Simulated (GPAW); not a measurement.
# GeS (honeycomb monolayer): G0W0 with GPAW, start to end

Aim: the G0W0 gap of GeS (honeycomb monolayer) on LDA, step by step.

Main program and level: GPAW 26.7.0; LDA and many-body steps on it, plane waves.

This is a report of a sequence of runs, with most program output left out.

## 1. The starting structure

The cell holds 2 atoms: 1 Ge and 1 S. Cell: a = 3.583 Å, b = 3.583 Å, c = 11.400 Å, α = 90.0°, β = 90.0°, γ = 120.0°. Vacuum lies along c.

The start is a generated structure, not a measured one.

## 2. Relaxation

This step: GPAW 26.7.0; DFT, LDA, plane waves, PAW.

Gaps follow bond lengths, so the structure is brought to rest first.

Input file run.py:

```python
import json
import numpy as np
from gpaw.mpi import world
from ase import Atoms
from ase.constraints import FixSymmetry
from ase.filters import FrechetCellFilter
from ase.optimize import BFGS
from gpaw import GPAW, PW, FermiDirac

atoms = Atoms(['Ge', 'S'],
    cell=[[3.5831919381, 0.0000000000, 0.0000000000],
      [-1.7915959690, 3.1031352450, 0.0000000000],
      [0.0000000000, 0.0000000000, 11.4000000000]],
    scaled_positions=[[0.3333333333, 0.6666666667, 0.4824561404],
      [0.6666666667, 0.3333333333, 0.5175438596]],
    pbc=(True, True, False))
atoms.set_constraint(FixSymmetry(atoms))
atoms.calc = GPAW(mode=PW(550),
    xc='LDA',
    kpts={'size': (9, 9, 1), 'gamma': True},
    occupations=FermiDirac(0.02),
    convergence={'density': 1e-5},
    txt='relax.txt')
steps = []
opt = BFGS(FrechetCellFilter(atoms, mask=[1, 1, 0, 0, 0, 1]), logfile='bfgs.log')
opt.attach(lambda: steps.append([atoms.get_potential_energy(), atoms.cell[:], atoms.positions.copy(), atoms.get_forces()]))
converged = opt.run(fmax=0.03, steps=50)
res = {'converged': bool(converged), 'steps': steps, 'cell': atoms.cell[:], 'frac': atoms.get_scaled_positions()}

if world.rank == 0:
    with open('result.json', 'w') as f:
        json.dump(res, f, default=lambda x: x.tolist())
```

The run is started by

```console
mpirun -n 4 gpaw python run.py
```

Elapsed: 37 s, on 4 MPI ranks of Arm Neoverse V1, shared host; peak memory 0.89 GiB.

Relaxation path:

| step | energy less that of the first step (eV) | largest force (eV/Å) |
| --- | --- | --- |
| 1 | 0.0000 | 2.8820 |
| 2 | -1.0148 | 2.2838 |
| 3 | -1.8284 | 0.7860 |
| 4 | -1.8520 | 0.6566 |
| 5 | -1.8994 | 0.4382 |
| 6 | -1.9768 | 0.0316 |
| 7 | -2.0734 | 0.6841 |
| 8 | -2.2775 | 1.5747 |
| 9 | -2.6857 | 1.0432 |
| 10 | -2.6945 | 1.0206 |
| 11 | -2.7317 | 0.0574 |
| 12 | -2.7318 | 0.0042 |

The atoms that moved most (Å):

| atom | dx | dy | dz | length |
| --- | --- | --- | --- | --- |
| Ge1 | 0.000 | 0.000 | -0.483 | 0.483 |
| S2 | 0.000 | 0.000 | 0.483 | 0.483 |

The relaxed structure:

```xyz
2
Lattice="3.3747 0.0000 0.0000 -1.6874 2.9226 0.0000 0.0000 0.0000 11.4000" Properties=species:S:1:pos:R:3
Ge    0.0000    1.9484    5.0173
S     1.6874    0.9742    6.3827
```

## 3. Ground state

The ground-state density comes first.

Input file run.py:

```python
import json
import numpy as np
from gpaw.mpi import world
from ase import Atoms
from gpaw import GPAW, PW, FermiDirac

atoms = Atoms(['Ge', 'S'],
    cell=[[3.3747160369, 0.0000000000, 0.0000000000],
      [-1.6873580184, 2.9225898185, 0.0000000000],
      [0.0000000000, 0.0000000000, 11.4000000000]],
    scaled_positions=[[0.3333333333, 0.6666666667, 0.4401183835],
      [0.6666666667, 0.3333333333, 0.5598826790]],
    pbc=(True, True, False))
calc = GPAW(mode=PW(450),
    xc='LDA',
    kpts={'size': (12, 12, 1), 'gamma': True},
    occupations=FermiDirac(0.001),
    nbands=-7,
    convergence={'density': 1e-6, 'bands': -3},
    maxiter=100,
    txt='gs.txt')
atoms.calc = calc
res = {'energy': atoms.get_potential_energy()}
kpts = calc.get_ibz_k_points()
res['kpts'] = kpts
res['eigenvalues'] = [calc.get_eigenvalues(kpt=k) for k in range(len(kpts))]
res['n_electrons'] = calc.get_number_of_electrons()
calc.write('gs.gpw')

if world.rank == 0:
    with open('result.json', 'w') as f:
        json.dump(res, f, default=lambda x: x.tolist())
```

The run is started by

```console
mpirun -n 4 gpaw python run.py
```

Wall time 5.6 s (4 MPI ranks); peak memory 0.63 GiB.

This step gave:

| Item | Value |
| --- | --- |
| total energy | -10.13 eV |
| gap | 2.477 eV |
| k of the valence top | 0.3333, -0.1667, 0 |
| k of the conduction bottom | 0.4167, 0, 0 |
| least direct gap | 2.664 eV |

The gap is indirect, with the least direct gap 0.19 eV higher.

## 4. Empty states on the mesh, 12×12×1 mesh, 192 bands

The sums over transitions need many empty states on a uniform mesh; this step solves for them.

Input file run.py:

```python
import json
import numpy as np
from gpaw.mpi import world
from gpaw import GPAW

calc = GPAW('gs.gpw').fixed_density(kpts={'size': (12, 12, 1), 'gamma': True},
    parallel={'domain': 1, 'band': 1},
    txt='nscf.txt')
calc.diagonalize_full_hamiltonian(nbands=192)
calc.write('full.gpw', mode='all')
res = {}
kpts = calc.get_ibz_k_points()
res['kpts'] = kpts
res['eigenvalues'] = [calc.get_eigenvalues(kpt=k) for k in range(len(kpts))]
res['n_electrons'] = calc.get_number_of_electrons()

if world.rank == 0:
    with open('result.json', 'w') as f:
        json.dump(res, f, default=lambda x: x.tolist())
```

The run is started by

```console
mpirun -n 4 gpaw python run.py
```

The job ended after 75 s (4 MPI ranks; peak memory 2.5 GiB; 5 min of CPU time).

This step gave:

```
gap                                                           : 2.477 eV
k of the valence top                                          : 0.3333, -0.1667, 0
k of the conduction bottom                                    : 0.4167, 0, 0
least direct gap                                              : 2.664 eV
k points computed                                             : 19
lowest point of the top converged band, above the valence top : 78.0746 eV
```

On this mesh the gap is 2.477 eV.

## 5. Screening and self-energy, 12×12×1 mesh, 84 bands, screening to 48 eV

Now the one-shot GW correction: screening in the RPA, then the self-energy of the levels asked for.

This step: G0W0 on LDA, plane waves, PAW.

Input file run.py:

```python
import json
import numpy as np
from gpaw.mpi import world
from gpaw.response.g0w0 import G0W0

gw = G0W0('full.gpw',
    filename='gw',
    kpts=[0, 6, 8, 12],
    bands=(3, 7),
    ecut=48,
    nbands=84,
    truncation='2D',
    integrate_gamma='sphere',
    q0_correction=True,
    frequencies={'type': 'nonlinear', 'domega0': 0.15, 'omega2': 15.0},
    eta=0.1,
    nblocksmax=True)
gw.calculate()
res = {mode: {k: v for k, v in r.items() if k != 'sigma_eskwn'}
       for mode, r in gw.all_results.items()}

if world.rank == 0:
    with open('result.json', 'w') as f:
        json.dump(res, f, default=lambda x: x.tolist())
```

The run is started by

```console
mpirun -n 4 gpaw python run.py
```

Run time: 2.5 min. Hardware: 4 MPI ranks; peak memory 1.5 GiB.

This step gave:

```
G0W0 gap on the mesh                         : 3.965 eV
least direct G0W0 gap on the computed points : 4.212 eV
Z at the valence top                         : 0.7479
Z at the conduction bottom                   : 0.7692
starting gap on the mesh                     : 2.477 eV
k of the valence top                         : 0, 0, 0
k of the conduction bottom                   : 0.4167, 0, 0
```

The gap on the mesh goes from 2.48 eV to 3.96 eV, a correction of +1.49 eV.

Limits: finite bands, cutoff and mesh; no spin-orbit coupling. v1 is the top filled band, c1 the lowest empty one. Levels before and after the correction, in eV, zero at the valence-band top of each column:

|  | conduction bottom | valence top |
| --- | --- | --- |
| Kohn-Sham | 2.48 | 0.00 |
| G0W0 | 3.96 | 0.00 |

|  | level | energy (eV) |
| --- | --- | --- |
| Kohn-Sham | Γ v2-v1 | -0.169 |
| Kohn-Sham | Γ c1 | 3.477 |
| Kohn-Sham | Γ c2 | 5.547 |
| Kohn-Sham | (0.417 0 0) v2 | -1.656 |
| Kohn-Sham | (0.417 0 0) v1 | -0.624 |
| Kohn-Sham | (0.417 0 0) c1 | 2.477 |
| Kohn-Sham | (0.417 0 0) c2 | 4.313 |
| G0W0 | Γ v2-v1 | 0.000 |
| G0W0 | Γ c1 | 5.210 |
| G0W0 | Γ c2 | 7.389 |
| G0W0 | (0.417 0 0) v2 | -1.592 |
| G0W0 | (0.417 0 0) v1 | -0.608 |
| G0W0 | (0.417 0 0) c1 | 3.965 |
| G0W0 | (0.417 0 0) c2 | 5.839 |

## 6. Where the time went

Times are wall times on 4 MPI ranks of Arm Neoverse V1, shared host, good to a factor of about two.

| step | time | share | memory (GiB) |
| --- | --- | --- | --- |
| relaxation | 37 s | 14 % | 0.89 |
| ground state | 5.6 s | 2 % | 0.63 |
| empty states on the mesh | 75 s | 28 % | 2.5 |
| screening and self-energy | 2.5 min | 56 % | 1.5 |

## 7. Results

```
LDA gap              : 2.48 eV, indirect
G0W0 gap on the mesh : 3.96 eV
GW settings          : 12×12×1 mesh, 84 bands, screening to 48 eV, full frequency, Hilbert transform
known limits         : not at the basis limit; no spin-orbit coupling
```

In words: G0W0 moves the gap on the mesh from 2.48 eV to 3.96 eV (+1.49 eV), with Z of 0.75 and 0.77 at the edges. The dearest step here is «screening and self-energy». Bands and cutoff are finite, so the gap is not at the basis limit. The miss can reach some tenths of an eV and take either sign; the mesh is an error of its own. These stock PAW sets were not made for GW; the filled d or f shell of Ge lies in the frozen core, which bears on start and correction. The many-body steps are scalar-relativistic: spin-orbit coupling is not in them.

[Paths, hosts, dates, memory and timing lines, banners, echoed tables and standing remarks are left out of the program output.]

[Logs are printed without paths, hosts, clocks, repeated set-up lines and the standing remarks that a program may print on its own settings, such as how far it seeks lower states.]

[Runs of the session that timed out or met a known fault of the program may be left out.]

[Hosts, paths, dates, database ids (printed as entryN), source tags and the programs' standing remarks are cut or masked in the printed files.]
